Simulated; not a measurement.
# I on Au(111): change of the work function, part 2 of 3

How does I on the fcc site change the work function of Au(111) as the layer fills?

Plane-wave DFT, PBE, built-in PAW.

So far, work function, upper face (eV): step 2 (the clean slab) 5.16.

### 3. The covered slab, k-mesh 6×6×1, coverage 0.25 ML

System of this step: Au16I (I/Au(111)). The cell holds 17 atoms: 16 Au and 1 I. Its edges and angles: a = 5.770 Å, b = 5.770 Å, c = 27.583 Å, α = 90.0°, β = 90.0°, γ = 60.0°. Vacuum lies along c.

The clean slab as it ended is repeated in the plane and the adsorbate is set on one face; the cell's size fixes the coverage, and the k-mesh shrinks with it to keep the sampling density about even. Adsorbate and upper layers relax, since the dipole depends on the height.

Contents of input.yaml:

```yaml
crystal:
  lattice:
    - [5.7699913344, 0.0, 0.0]
    - [2.8849956672, 4.9969590752, 0.0]
    - [0.0, 0.0, 27.5830840075]
  atoms:
    - { symbol: Au, position: [0.0, 0.0, 0.3262869372] }
    - { symbol: Au, position: [0.1666666667, 0.1666666667, 0.4116867097] }
    - { symbol: Au, position: [0.3333333333, 0.3333333333, 0.5000381636] }
    - { symbol: Au, position: [0.0, 0.0, 0.590655106] }
    - { symbol: Au, position: [0.0, 0.5, 0.3262869372] }
    - { symbol: Au, position: [0.1666666667, 0.6666666667, 0.4116867097] }
    - { symbol: Au, position: [0.3333333333, 0.8333333333, 0.5000381636] }
    - { symbol: Au, position: [0.0, 0.5, 0.590655106] }
    - { symbol: Au, position: [0.5, 0.0, 0.3262869372] }
    - { symbol: Au, position: [0.6666666667, 0.1666666667, 0.4116867097] }
    - { symbol: Au, position: [0.8333333333, 0.3333333333, 0.5000381636] }
    - { symbol: Au, position: [0.5, 0.0, 0.590655106] }
    - { symbol: Au, position: [0.5, 0.5, 0.3262869372] }
    - { symbol: Au, position: [0.6666666667, 0.6666666667, 0.4116867097] }
    - { symbol: Au, position: [0.8333333333, 0.8333333333, 0.5000381636] }
    - { symbol: Au, position: [0.5, 0.5, 0.590655106] }
    - { symbol: I, position: [0.1666666667, 0.1666666667, 0.6737130628] }
kpoints:
  mp_grid: { grid: [6, 6, 1] }
hamiltonian:
  xc: pbe
scf:
  occupations: { method: fermi_dirac, width: 0.1 }
  convergence: { dr2_threshold: 1.0e-08 }
efield:
  axis: 3
  dipole_correction: true
  ramp_position: 0.97
  ramp_width: 0.06
relax:
  f_tol: 0.02
  max_steps: 60
  constraints: [{ sites: [0, 1, 4, 5, 8, 9, 12, 13] }]
output:
  dos: { projected: true, e_range: [-8, 4] }
  write_potential: true
  write_density: true
  volumetric_format: npy
  elf: true
```

Launch:

```
> dft run input.yaml --threads 4 --pin off --max-ram 6144MiB --backend cpu --events-out ev --progress --plain --runs-dir out
```

Numbers of over 12 decimals in the logs are rounded to 6 here.

The log of the run:

```text
[...]
Crystal: 17 atoms, lattice volume = 795.287 Å³
Basis set: ecut = 420 eV, 15645 PW (Γ), exchange–correlation on 80×80×384 points (8 copies of the dense FFT grid, shifted against one another)
Bands: 193, of which v1, the nominal top of the filled ones, is band 161 counted from 1 (160 counted from 0)
Symmetry: 6 space group operations
[...]
k-points: 7 of 36 (time reversal used)
[...]
SCF iter   1: F=—  HF=-217900.146999 eV  |F-HF|=—  |Δ(HF+E_count)|=         —  Δρ=2.43e-3  dr2=1.14e0  ethr=1.77e-3  p=-0.003 e·Å  D=-6.48e-4 V/Å  ΔV_dip=0.02 eV  dr2_dipole=4.50e-1  V_vac-E_F(+/−)=4.60/4.58 eV  ⟨swp⟩=6.7  Hψ=5438  notcnv=0  defer=82
[...]
SCF iter  10: F=-217900.136272 eV  HF=-217900.136272 eV  |F-HF|=1.35e-8  |Δ(HF+E_count)|=   4.40e-8  Δρ=2.51e-7  dr2=9.80e-10  ethr=3.12e-12  p=0.053 e·Å  D=1.21e-2 V/Å  ΔV_dip=-0.33 eV  dr2_dipole=1.43e-10  V_vac-E_F(+/−)=4.80/5.14 eV  ⟨swp⟩=10.1  Hψ=8589  notcnv=0
SCF 1 converged in 10 iterations: F = -217900.136272 eV  dr2 = 9.80e-10
[...]
relax step   1: F+E_penalty+E_count = -217900.13627237 eV  Δ(F+E_penalty+E_count) = +0.000e0 eV  max|allowed force component| = 8.349e-1 eV/Å  Δτ_max = 0.0000 Å  (10 SCF iters, accepted)
[...]
SCF iter   9: F=-217900.184580 eV  HF=-217900.184580 eV  |F-HF|=1.27e-8  |Δ(HF+E_count)|=   3.58e-8  Δρ=4.37e-7  dr2=1.48e-9  ethr=3.12e-12  p=0.011 e·Å  D=2.55e-3 V/Å  ΔV_dip=-0.07 eV  dr2_dipole=6.38e-11  V_vac-E_F(+/−)=5.07/5.14 eV  ⟨swp⟩=16.7  Hψ=10197  notcnv=0
SCF 2 converged in 9 iterations: F = -217900.184580 eV  dr2 = 1.48e-9
relax step   2: F+E_penalty+E_count = -217900.18458048 eV  Δ(F+E_penalty+E_count) = -4.831e-2 eV  max|allowed force component| = 6.385e-1 eV/Å  Δτ_max = 0.1948 Å  (9 SCF iters, accepted)
SCF iter   1: F=—  HF=-217900.247705 eV  |F-HF|=—  |Δ(HF+E_count)|=         —  Δρ=1.25e-3  dr2=1.26e-2  ethr=1.35e-4  p=0.011 e·Å  D=2.55e-3 V/Å  ΔV_dip=-0.07 eV  dr2_dipole=1.03e-3  V_vac-E_F(+/−)=5.07/5.14 eV  ⟨swp⟩=3.4  Hψ=2581  notcnv=0  defer=139
[...]
SCF iter   8: F=-217900.246251 eV  HF=-217900.246251 eV  |F-HF|=1.80e-8  |Δ(HF+E_count)|=   6.07e-8  Δρ=6.06e-7  dr2=9.51e-9  ethr=3.12e-12  p=0.017 e·Å  D=3.95e-3 V/Å  ΔV_dip=-0.11 eV  dr2_dipole=3.95e-10  V_vac-E_F(+/−)=5.03/5.14 eV  ⟨swp⟩=14.6  Hψ=11258  notcnv=0
SCF 3 converged in 8 iterations: F = -217900.246251 eV  dr2 = 9.51e-9
relax step   3: F+E_penalty+E_count = -217900.24625054 eV  Δ(F+E_penalty+E_count) = -6.167e-2 eV  max|allowed force component| = 5.263e-2 eV/Å  Δτ_max = 0.0488 Å  (8 SCF iters, accepted)
SCF iter   1: F=—  HF=-217900.245965 eV  |F-HF|=—  |Δ(HF+E_count)|=         —  Δρ=1.89e-4  dr2=7.91e-4  ethr=7.41e-7  p=0.017 e·Å  D=3.95e-3 V/Å  ΔV_dip=-0.11 eV  dr2_dipole=2.87e-4  V_vac-E_F(+/−)=5.03/5.14 eV  ⟨swp⟩=3.0  Hψ=2974  notcnv=0  defer=133
[...]
SCF iter   6: F=-217900.246742 eV  HF=-217900.246742 eV  |F-HF|=2.40e-8  |Δ(HF+E_count)|=   7.07e-8  Δρ=6.59e-7  dr2=5.66e-9  ethr=3.12e-12  p=0.019 e·Å  D=4.28e-3 V/Å  ΔV_dip=-0.12 eV  dr2_dipole=2.54e-10  V_vac-E_F(+/−)=5.02/5.14 eV  ⟨swp⟩=13.6  Hψ=9891  notcnv=0
SCF 4 converged in 6 iterations: F = -217900.246742 eV  dr2 = 5.66e-9
relax step   4: F+E_penalty+E_count = -217900.24674162 eV  Δ(F+E_penalty+E_count) = -4.911e-4 eV  max|allowed force component| = 6.178e-3 eV/Å  Δτ_max = 0.0085 Å  (6 SCF iters, accepted)
NSCF: frozen V_eff on 7 k-points
[...]
WARN: The output density's exchange-correlation potential varies sharply where the density is thin. Do not read a vacuum level from v_tot or v_xc, or from such a field of the output density. On a cell that repeats whose density bears no net charge and no dipole along the vacuum's axis use v_es (v_loc + v_h of the components); under efield.dipole_correction with no amplitude use v_es + v_field, which holds any externa [...]
SCF converged after 6 iterations
Free energy (F): -217900.246742 eV
[...]
Internal energy: -217900.037762 eV  (E = F + TS)
E sigma→0 (E₀):  -217900.142252 eV
Entropy (-TS):   -0.208979 eV (-12.293 meV/atom)
Fermi energy:    4.288128 eV
Dipole field:    D = 0.004266 V/Å  (p = 0.018751 e·Å, saw-weighted, corrected)
Work function:   Φ+ = 5.0197 eV   Φ− = 5.1373 eV
[...]
--- Forces (eV/Å), atoms counted from 1 ---
  atom   1  Au     0.00959286     0.00553844    -0.49758571
  atom   2  Au     0.00000000     0.00000000     0.42003660
  atom   3  Au     0.00048463     0.00027980    -0.00436157
  atom   4  Au    -0.00101036    -0.00058333    -0.00140014
  atom   5  Au    -0.00000000    -0.01107688    -0.49758571
  atom   6  Au    -0.08617965     0.04975585     0.52425830
  atom   7  Au     0.00000000    -0.00055960    -0.00436157
  atom   8  Au    -0.00000000     0.00116666    -0.00140014
  atom   9  Au    -0.00959286     0.00553844    -0.49758571
  atom  10  Au     0.00000000    -0.09951169     0.52425830
  atom  11  Au    -0.00048463     0.00027980    -0.00436157
  atom  12  Au     0.00101036    -0.00058333    -0.00140014
  atom  13  Au    -0.00000000     0.00000000    -0.48956876
  atom  14  Au     0.08617965     0.04975585     0.52425830
  atom  15  Au    -0.00000000    -0.00000000    -0.00039289
  atom  16  Au     0.00000000    -0.00000000     0.00099255
  atom  17  I      0.00000000     0.00000000     0.00617817
  max |Σ_I F_I| component: 2.17e-5 eV/Å
--- Band table (eV; the first three rows and the last of 7) ---
  k-point 0: bands = [... 157 lower, 4.2591, 4.3316, 4.3316, 4.7863, 5.2314, 5.2314, 5.3022, 5.6287, ... 28 higher]
  k-point 1: bands = [... 157 lower, 3.4038, 3.9385, 4.2874, 4.3011, 4.7819, 4.8175, 4.9456, 5.4682, ... 28 higher]
  k-point 2: bands = [... 157 lower, 3.1236, 3.9118, 4.2604, 4.2624, 4.5234, 4.8351, 5.0287, 5.7753, ... 28 higher]
  k-point 6: bands = [... 157 lower, 2.6504, 2.8129, 3.5972, 3.6149, 4.1990, 5.3339, 5.3858, 5.8455, ... 28 higher]
--- Relaxed structure (4 steps of the walk, 4 accepted, 0 SCFs on fresh bases) ---
  F+E_penalty+E_count = -217900.24674162 eV   max|allowed force component| = 6.178e-3 eV/Å
  atoms:
    - { symbol: Au, position: [-1.795949010449182e-17, -1.7959490104491818e-17, 0.326287] }
    - { symbol: Au, position: [0.166667, 0.166667, 0.4116867097] }
    - { symbol: Au, position: [0.332365, 0.332365, 0.499387] }
    - { symbol: Au, position: [-0.00205117, -0.00205117, 0.591284] }
    - { symbol: Au, position: [2.7755575615628914e-17, 0.500000, 0.326287] }
    - { symbol: Au, position: [0.166667, 0.666667, 0.4116867097] }
    - { symbol: Au, position: [0.332365, 0.835270, 0.499387] }
    - { symbol: Au, position: [-0.00205117, 0.504102, 0.591284] }
    - { symbol: Au, position: [0.500000, -1.7959490104491818e-17, 0.326287] }
    - { symbol: Au, position: [0.666667, 0.166667, 0.4116867097] }
    - { symbol: Au, position: [0.835270, 0.332365, 0.499387] }
    - { symbol: Au, position: [0.504102, -0.00205117, 0.591284] }
    - { symbol: Au, position: [0.500000, 0.500000, 0.326287] }
    - { symbol: Au, position: [0.666667, 0.666667, 0.4116867097] }
    - { symbol: Au, position: [0.833333, 0.833333, 0.503800] }
    - { symbol: Au, position: [0.500000, 0.500000, 0.585669] }
    - { symbol: I, position: [0.166667, 0.166667, 0.678282] }
```

Wall time 2 min (4 threads of Arm Neoverse V2, shared host); peak memory 3.5 GiB.

Step by step:

| step | energy less that of the first step (eV) | largest force component (eV/Å) |
| --- | --- | --- |
| 1 | 0.0000 | 0.8349 |
| 2 | -0.0483 | 0.6385 |
| 3 | -0.1100 | 0.0526 |
| 4 | -0.1105 | 0.0062 |

Forces are held to the 6 operations that the run works with; a distortion that breaks them can't arise in this run.

The atoms that moved most (Å):

| atom | dx | dy | dz | length |
| --- | --- | --- | --- | --- |
| Au16 | 0.000 | 0.000 | -0.138 | 0.138 |
| I17 | 0.000 | 0.000 | 0.126 | 0.126 |
| Au15 | 0.000 | 0.000 | 0.104 | 0.104 |
| Au4 | -0.018 | -0.010 | 0.017 | 0.027 |
| Au8 | 0.000 | 0.020 | 0.017 | 0.027 |
| Au12 | 0.018 | -0.010 | 0.017 | 0.027 |
| Au3 | -0.008 | -0.005 | -0.018 | 0.020 |
| Au7 | 0.000 | 0.010 | -0.018 | 0.020 |

Final coordinates:

```xyz
17
Lattice="5.7700 0.0000 0.0000 2.8850 4.9970 0.0000 0.0000 0.0000 27.5831" Properties=species:S:1:pos:R:3
Au    0.0000    0.0000    9.0000
Au    1.4425    0.8328   11.3556
Au    2.8766    1.6608   13.7746
Au   -0.0178   -0.0102   16.3094
Au    1.4425    2.4985    9.0000
Au    2.8850    3.3313   11.3556
Au    4.3275    4.1738   13.7746
Au    1.4425    2.5190   16.3094
Au    2.8850    0.0000    9.0000
Au    4.3275    0.8328   11.3556
Au    5.7784    1.6608   13.7746
Au    2.9027   -0.0102   16.3094
Au    4.3275    2.4985    9.0000
Au    5.7700    3.3313   11.3556
Au    7.2125    4.1641   13.8964
Au    4.3275    2.4985   16.1546
I     1.4425    0.8328   18.7091
```

Numbers from this step:

| Item | Value |
| --- | --- |
| energy at zero smearing | -217900.1423 eV |
| work function, upper face | 5.020 eV |
| work function, lower face | 5.137 eV |
| dipole along the normal | 0.01875 e·Å |
| step between the vacuum levels | -0.1177 eV |

Running mean over 2.356 Å of the planar mean; the ramp of the sawtooth is left out. Table of electron's electrostatic potential energy less the Fermi level by z:

z (Å), electron's electrostatic potential energy less the Fermi level (eV) and a bar from the least value:
```
        4       5.14 ##############################
        5       5.13 ##############################
        6       5.07 ##############################
        7       4.06 ############################
        8      -3.43 ###########
        9      -8.27 #
       10      -8.63 
       11      -8.71 
       12      -8.21 #
       13      -8.01 ##
       14      -8.50 
       15      -7.65 ##
       16      -8.33 #
       17      -6.40 #####
       18       0.70 ####################
       19       2.51 ########################
       20       3.80 ###########################
       21       4.88 #############################
       22       5.01 ##############################
       23       5.02 ##############################
       24       5.02 ##############################
```

The density of states has structure finer than the step of the table below, so its rows give means over 0.5 eV, whole bins alone (the curve runs from -8 to 1.98 eV). Peaks (eV: height): -4.39: 55.2, -4.27: 55.8, -4.09: 67.3, -4.03: 55.5, -3.97: 59.8, -3.40: 83.7, -2.23: 74.3.

Table of density of states by energy, zero at the Fermi level; means over each step:

| energy (eV) | density of states (states/eV a cell) |
| --- | --- |
| -7.5 | 2.59 |
| -7.0 | 5.92 |
| -6.5 | 16.3 |
| -6.0 | 30.3 |
| -5.5 | 24.6 |
| -5.0 | 28.3 |
| -4.5 | 41.7 |
| -4.0 | 42.5 |
| -3.5 | 33.1 |
| -3.0 | 35.7 |
| -2.5 | 35.4 |
| -2.0 | 36.2 |
| -1.5 | 13.0 |
| -1.0 | 5.60 |
| -0.5 | 4.66 |
| 0.0 | 5.07 |
| 0.5 | 6.96 |
| 1.0 | 3.79 |
| 1.5 | 5.41 |

Projected DOS per atom over height of the atomic layer and energy from the Fermi level. Layers: Au4 Au4 Au4 Au4 I from below.

Ten even steps from '0' (0.03 states/eV) to '9' (3.11 states/eV), each cell a mean:
```
00000
00000
00000
00010
00001
00001
10002
11128
56544
87662
85683
74673
74572
98892
67771
45651
44540
57640
25420
12210
00000
00000
```
Columns: height of the atomic layer (Å) from 9 to 18.7; rows upwards: energy from the Fermi level (eV) from -7.96 to 1.95.

ELF in the ca plane at fractional y = 0.167, with atoms of Au and I within 0.2 Å of it. It is the smooth field of the valence electrons, not physical close to the nuclei.

Values, 8 rows by 16 columns, each cell a mean:
```
0.27 0.20 0.21 0.23 0.41 0.22 0.32 0.34 0.32 0.69 0.58 0.15 0.01 0.00 0.00 0.00
0.22 0.37 0.40 0.21 0.28 0.18 0.24 0.27 0.11 0.19 0.16 0.03 0.00 0.00 0.00 0.00
0.20 0.53 0.58 0.22 0.19 0.12 0.17 0.20 0.07 0.01 0.00 0.00 0.00 0.00 0.00 0.00
0.22 0.38 0.42 0.21 0.27 0.17 0.23 0.26 0.11 0.16 0.14 0.03 0.00 0.00 0.00 0.00
0.27 0.20 0.21 0.23 0.40 0.22 0.32 0.34 0.30 0.68 0.56 0.14 0.01 0.00 0.00 0.00
0.22 0.37 0.40 0.21 0.29 0.18 0.23 0.24 0.50 0.58 0.71 0.27 0.02 0.00 0.00 0.00
0.20 0.53 0.58 0.22 0.20 0.13 0.15 0.20 0.48 0.29 0.67 0.32 0.02 0.00 0.00 0.00
0.22 0.39 0.42 0.21 0.27 0.17 0.23 0.23 0.50 0.55 0.70 0.28 0.02 0.00 0.00 0.00
```
Columns run along c (16.0 Å, from fractional 0.34 to 0.92 of the cell), rows up along a (5.8 Å). Atoms in or near the plane, at fractional coordinates: Au at (0.41, 0.17), Au at (0.41, 0.67), I at (0.68, 0.17).

Valence density in the ca plane at fractional y = 0.167, with atoms of Au and I within 0.2 Å of it. It is the smooth field of the valence electrons, not physical close to the nuclei.

Ten steps, logarithmic in the rise over the least value, from '0' (0 e/Å³) to '9' (15 e/Å³), each cell a mean:
```
42112221123454212345421122211000000000000000
42112221123454212345421111100000000000000000
32224553212333211233321000000000000000000000
21257876311222111122210000000000000000000000
11368997421111111111110000000000000000000000
11258986311121111112110000000000000000000000
22236764212232111223210000000000000000000000
32123332123443212344321000000000000000000000
42112221123554322345421111110000000000000000
32123332123443211244321223321000000000000000
22236764212332111222222346642100000000000000
11258986321221111111112479963200000000000000
11368997421111111111112489973200000000000000
21257875311222111122212368853100000000000000
32224543212333211233322234432100000000000000
```
Columns run along c (16.0 Å, from fractional 0.34 to 0.92 of the cell), rows up along a (5.8 Å). Atoms in or near the plane, at fractional coordinates: Au at (0.41, 0.17), Au at (0.41, 0.67), I at (0.68, 0.17).

Electrostatic potential energy in the ca plane at fractional y = 0.167, with atoms of Au and I within 0.2 Å of it. With pseudopotentials it is smooth inside the atoms' cores, unlike the true potential.

Values in eV, 8 rows by 16 columns, each cell a mean:
```
 -1   4   4   2 -17   2  -7  -8   6   5   8   9   9   9   9   9
  3 -13 -17   4  -2   5   1   1   8   9   9   9   9   9   9   9
  5 -31 -35   4   6   7   6   7   9   9   9   9   9   9   9   9
  3 -15 -19   4  -1   6   2   2   8   9   9   9   9   9   9   9
 -1   4   4   2 -17   2  -7  -8   6   5   8   9   9   9   9   9
  3 -13 -17   4  -3   5   2   1  -3 -10   1   9   9   9   9   9
  5 -31 -35   4   6   7   6   5  -8   6  -5   9   9   9   9   9
  3 -15 -19   4  -1   6   2   1  -4  -9   0   9   9   9   9   9
```
Columns run along c (16.0 Å, from fractional 0.34 to 0.92 of the cell; values clipped at the 3rd and 97th percentile), rows up along a (5.8 Å). Atoms in or near the plane, at fractional coordinates: Au at (0.41, 0.17), Au at (0.41, 0.67), I at (0.68, 0.17).

The relaxation took 4 steps and lowered the energy by 0.11 eV; the largest force on the free atoms ends at 0.0062 eV/Å.

By hand: a sheet of dipoles makes a step −p/(ε₀A) in the electron's potential. With e/ε₀ = 180.95 V·Å, p = 0.01875 e·Å and A = 28.83 Å², that is −180.95 × (0.01875) / 28.83 = -0.118 eV, and the two vacuum levels of the run differ by -0.118 eV.

The covered face has 5.02 eV, -0.14 eV against the clean one; the bare back face has moved by +0.05 eV, a measure of how thin the slab is.

(Part 2 of 3 ends here.)

[Logs are printed without paths, hosts, clocks, repeated set-up lines and the standing remarks that a program may print on its own settings, such as how far it seeks lower states.]

[Hosts, paths, dates, database ids (printed as entryN), source tags and the programs' standing remarks are cut or masked in the printed files.]

[Maps of the electrostatic potential energy from the program leave out the sawtooth potential of an applied field or a dipole correction, so their vacuum need not be flat; planar profiles and work functions include it.]

[The density of states shown here was stored with 400 of the rows of the run's finer table, so its peaks can read low, often by over a quarter, or be missed, and its means over a window can be off by a tenth or more.]
